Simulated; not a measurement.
# What other settings do to the phonons of SnTe2 monolayer (2H), part 2 of 2

Wanted: the effect of changed and faulty phonon settings on SnTe2 monolayer (2H).

DFT PBE, scalar-relativistic, plane waves, PAW.

So far, highest frequency on the path or at a solved wavevector (cm⁻¹): step 3 (the dispersion) 131.

## (5) Test: cold smearing 0.2 eV (continued)

Patterns of degenerate modes are one choice out of their space. The modes at Γ (shares of kinetic energy by element, %):

```
mode  frequency (cm⁻¹)  symmetry  Sn %  Te %
   1               0.0  acoustic    32    68
   2               0.0  acoustic    32    68
   3               0.0  acoustic    32    68
   4              54.2       E''     0   100
   5              54.2       E''     0   100
   6              85.2        E'    68    32
   7              85.2        E'    68    32
   8             100.4       A1'     0   100
   9             103.8      A2''    68    32
```

With cold smearing 0.2 eV the modes at Γ move by up to 14.1 cm⁻¹.

## (6) Test: Gaussian smearing 0.3 eV

The change under test: Gaussian smearing 0.3 eV. Smearing changes how the states near the Fermi level or the gap screen a displacement. Against the base run the input also has a 2×2×1 q mesh.

The input, input.yaml:

```yaml
crystal:
  lattice:
    - [3.7990972495, 0.0, 0.0]
    - [-1.8995486247, 3.2901147295, 0.0]
    - [0.0, 0.0, 32.4088726638]
  atoms:
    - { symbol: Sn, position: [0.3333333333, 0.6666666667, 0.3085574776] }
    - { symbol: Te, position: [0.6666666667, 0.3333333333, 0.3750399209] }
    - { symbol: Te, position: [0.6666666667, 0.3333333333, 0.2420750343] }
  periodic: [true, true, false]
kpoints:
  mp_grid: { grid: [12, 12, 1] }
hamiltonian:
  xc: pbe
scf:
  occupations: { method: gaussian, width: 0.3 }
output:
  eigenvalues: true
phonons:
  method: dfpt
  qmesh: [2, 2, 1]
  temperatures: { t_max: 1000, t_step: 50 }
  qpath:
    path:
      - [0.0, 0.0, 0.0]
      - [0.5, 0.0, 0.0]
      - [0.33333333, 0.33333333, 0.0]
      - [0.0, 0.0, 0.0]
    npoints: 10
```

Launch:

```bash
$ dft run input.yaml --threads 8 --pin off --max-ram 14336MiB --backend cpu --events-out ev --progress --plain --runs-dir out
```

Numbers of over 12 decimals in the logs are rounded to 6 here.

Log:

```text
[...]
Crystal: 3 atoms, lattice volume = 405.094 Å³
Basis set: ecut = 420 eV, 7933 PW (Γ), exchange–correlation on 54×54×450 points (8 copies of the dense FFT grid, shifted against one another)
Bands: 28, of which v1, the nominal top of the filled ones, is band 23 counted from 1 (22 counted from 0)
Symmetry: 12 space group operations
k-points: 19 of 144 (irreducible under 6 space group operations, time reversal used)
[...]
SCF iter   1: F=—  HF=-19983.845067 eV  |F-HF|=—  |Δ(HF+E_count)|=         —  Δρ=1.20e-3  dr2=2.07e-2  ethr=1.77e-3  ⟨swp⟩=13.7  Hψ=3490  notcnv=0
[...]
SCF iter  10: F=-19983.843469 eV  HF=-19983.843469 eV  |F-HF|=0.00e0  |Δ(HF+E_count)|=  7.71e-10  Δρ=1.43e-8  dr2=9.14e-13  ethr=1.00e-12  ⟨swp⟩=15.7  Hψ=3782  notcnv=0
SCF 1 converged in 10 iterations: F = -19983.843469 eV  dr2 = 9.14e-13
[...]
SCF converged after 10 iterations
Free energy (F): -19983.843469 eV
[...]
Internal energy: -19983.752165 eV  (E = F + TS)
E sigma→0 (E₀):  -19983.797817 eV
Entropy (-TS):   -0.091305 eV (-30.435 meV/atom)
Fermi energy:    -5.005545 eV
[...]
--- Band table (eV; the first three rows and the last of 19) ---
  k-point 0: bands = [... 19 lower, -4.4393, -4.3410, -4.3410, -3.8714, -3.8714, -1.0639 (-1.0641°), -0.8223, -0.8223, ... 1 higher]
  k-point 1: bands = [... 19 lower, -5.2877, -4.5202, -4.4594, -3.9876, -3.9762, -1.2964 (-1.2964°), -0.8195 (-0.8199°), -0.7335, ... 1 higher]
  k-point 2: bands = [... 19 lower, -6.4933, -5.6025, -4.9327, -4.2390, -3.9575, -2.0934, -0.6391 (-0.6391°), -0.4958, ... 1 higher]
  k-point 18: bands = [... 19 lower, -8.5623, -7.9643, -7.5310, -5.6467, -5.5726, -4.0658, -1.2459, -0.7782, ... 1 higher]
  ° read free of the cell's end (the report's vacuum.weakly_bound_levels)
[...]
ASR residual: 2.094e-4 → 0.000e0 eV/Å²; symmetrization residual: 2.178e-5 eV/Å²
[...]
ASR residual per site (eV/Å²): 2.09e-4 3.68e-5 4.89e-5
  Γ frequencies (cm⁻¹): 0.00 0.00 0.00 53.04 53.04 84.50 84.50 93.18 99.53
--- Phonons (arbitrary-q DFPT): 2 irreducible q on the 2×2×1 mesh ---
[...]
interpolated dispersion: 31 rows × 9 modes
[...]
```

The job ended after 1.8 min (8 threads of Arm Neoverse V2, shared host; peak memory 2.2 GiB).

This step gave:

| Property | Result |
| --- | --- |
| sum-rule residual before enforcement | 2.09e-4 eV/Å² |
| lowest frequency on the path | -33.20 cm⁻¹ |
| highest frequency on the path or at a solved wavevector | 128.3 cm⁻¹ |
| highest optical mode at the zone centre (no LO-TO term) | 99.53 cm⁻¹ |
| lowest optical zone-centre mode | 53.04 cm⁻¹ |
| lowest mode on the q mesh (acoustic modes at Γ apart) | -33.2 cm⁻¹ |

Frequencies (cm⁻¹) solved at each irreducible wavevector; negative means imaginary. Frequencies by wavevector, by row:

```
q in reciprocal lattice units  star  mode 1  mode 2  mode 3  mode 4  mode 5  mode 6  mode 7  mode 8  mode 9
                        0 0 0     1       0       0       0      53      53    84.5    84.5    93.2    99.5
                     0 -0.5 0     3   -33.2     6.1    56.8    60.9    69.5    75.3    82.5    94.6   128.3
```

Patterns of degenerate modes are one choice out of their space. Modes at Γ, with each element's share of the kinetic energy:

```
mode  frequency (cm⁻¹)  symmetry  Sn %  Te %
   1               0.0  acoustic    32    68
   2               0.0  acoustic    32    68
   3               0.0  acoustic    32    68
   4              53.0       E''     0   100
   5              53.0       E''     0   100
   6              84.5        E'    68    32
   7              84.5        E'    68    32
   8              93.2       A1'     0   100
   9              99.5      A2''    68    32
```

With Gaussian smearing 0.3 eV the modes at Γ move by up to 21.3 cm⁻¹.

## (7) Outcome

- highest optical mode at the zone centre (no LO-TO term), base: 114 cm⁻¹
- lowest optical zone-centre mode, base: 52.5 cm⁻¹
- highest optical mode at the zone centre (no LO-TO term), cold smearing 0.2 eV: 104 cm⁻¹
- lowest optical zone-centre mode, cold smearing 0.2 eV: 54.2 cm⁻¹
- highest optical mode at the zone centre (no LO-TO term), Gaussian smearing 0.3 eV: 99.5 cm⁻¹
- lowest optical zone-centre mode, Gaussian smearing 0.3 eV: 53.0 cm⁻¹

In words: Of the tests that ran, the largest move (21.3 cm⁻¹) comes with Gaussian smearing 0.3 eV. With finite displacements in a 5×5×3 supercell the run was refused at the start: a supercell that doesn't divide the k mesh. With cold smearing 0.2 eV the modes at Γ move by up to 14.1 cm⁻¹. With Gaussian smearing 0.3 eV the modes at Γ move by up to 21.3 cm⁻¹. The base run itself has imaginary modes: it ran to its end, but the structure is not a minimum. With no gap, or one that is small against the smearing, the frequencies hang on the k mesh and the smearing, most of all near Kohn anomalies. In a sheet or slab the interpolated bending branch near Γ is rough, since the rotational sum rule isn't imposed. Spin-orbit coupling is left out, which can matter for the heavy elements here. A phonon run warned that its eigensolver left some bands unconverged in a pass. The starting cell was built on a prototype and not taken from a measurement. These are harmonic frequencies at zero temperature: anharmonic shifts, linewidths and thermal expansion are left out.

[Logs are printed without paths, hosts, clocks, repeated set-up lines and the standing remarks that a program may print on its own settings, such as how far it seeks lower states.]

[Hosts, paths, dates, database ids (printed as entryN), source tags and the programs' standing remarks are cut or masked in the printed files.]
